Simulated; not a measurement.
The system is SnO2 monolayer (1T).

The cell holds 3 atoms: 1 Sn and 2 O. Its edges and angles: a = 3.228 Å, b = 3.228 Å, c = 28.308 Å, α = 90.0°, β = 90.0°, γ = 120.0°. Vacuum lies along c.

```xyz
3
Lattice="3.2275 0.0000 0.0000 -1.6138 2.7951 0.0000 0.0000 0.0000 28.3080" Properties=species:S:1:pos:R:3
Sn    0.0000    0.0000   10.0000
O     0.0000    1.8634   11.0117
O     1.6138    0.9317    8.9883
```

Level of theory: DFT PBE, scalar-relativistic, plane waves, PAW. Settings: cutoff 420 eV, 12×12×1 k-mesh, 6×6×1 q-mesh, fixed occupations. Values taken over the cell's volume include its vacuum. In a sheet or slab the interpolated bending branch near Γ is rough, since the rotational sum rule isn't imposed. Spin-orbit coupling is left out, which can matter for the heavy elements here. The starting cell was built on a prototype and not taken from a measurement.

Phonopy on the run's constants, 21x21x1 mesh, Gaussian sigma 4.4 cm-1. Interpolated from a 6×6×1 q mesh.

**Question.** Predict the partial phonon density of states against wavenumber.

The top quarter of the spectrum is 95 % motion of O, the lightest element. The most distinct maxima of the partial phonon density of states (O) lie at 378, 428, 468, 511 and 554 cm⁻¹, the highest at 511 cm⁻¹.

The partial phonon density of states has structure finer than the step of the table below, so its rows give means over 20 cm⁻¹, whole bins alone (the curve runs from -10 to 613 cm⁻¹). Peaks (cm⁻¹: height): O 377.6: 0.0393, 428.5: 0.0308, 467.7: 0.0268, 510.8: 0.0633, 553.8: 0.0377; Sn 91.8: 0.0351, 158.4: 0.0141, 244.5: 0.0155, 424.6: 0.00549.

Table of partial phonon density of states by wavenumber; means over each step; values in 1/cm⁻¹/cell:

| wavenumber (cm⁻¹) | O | Sn |
| --- | --- | --- |
| 0 | 4.1e-4 | 0.00152 |
| 20 | 0.00100 | 0.00369 |
| 40 | 0.00144 | 0.00566 |
| 60 | 0.00179 | 0.00840 |
| 80 | 0.00246 | 0.0192 |
| 100 | 0.00175 | 0.0165 |
| 120 | 9.5e-4 | 0.00515 |
| 140 | 0.00118 | 0.00792 |
| 160 | 0.00141 | 0.0122 |
| 180 | 0.00118 | 0.0100 |
| 200 | 0.00124 | 0.00881 |
| 220 | 0.00163 | 0.00808 |
| 240 | 0.00340 | 0.0130 |
| 260 | 0.00241 | 0.00733 |
| 280 | 3.5e-5 | 9.4e-5 |
| 300 | 0 | 0 |
| 320 | 8.3e-7 | 0 |
| 340 | 0.00399 | 1.2e-4 |
| 360 | 0.0213 | 0.00163 |
| 380 | 0.0360 | 0.00299 |
| 400 | 0.0272 | 0.00347 |
| 420 | 0.0236 | 0.00453 |
| 440 | 0.0201 | 0.00219 |
| 460 | 0.0157 | 8.3e-4 |
| 480 | 0.0231 | 0.00107 |
| 500 | 0.0269 | 9.3e-4 |
| 520 | 0.0359 | 0.00154 |
| 540 | 0.0141 | 4.7e-4 |
| 560 | 0.0228 | 0.00136 |
| 580 | 0.00677 | 0.00112 |
| 600 | 1.6e-4 | 2.9e-5 |

The run (DFPT phonons, PBE, SnO2, 3 atoms, k-mesh 12×12×1, cutoff 420 eV, q-mesh 6×6×1) took 8.2 min on 8 threads of Arm Neoverse N1, shared host.

[Logs are printed without paths, hosts, clocks, repeated set-up lines and the standing remarks that a program may print on its own settings, such as how far it seeks lower states.]

[Hosts, paths, dates, database ids (printed as entryN), source tags and the programs' standing remarks are cut or masked in the printed files.]
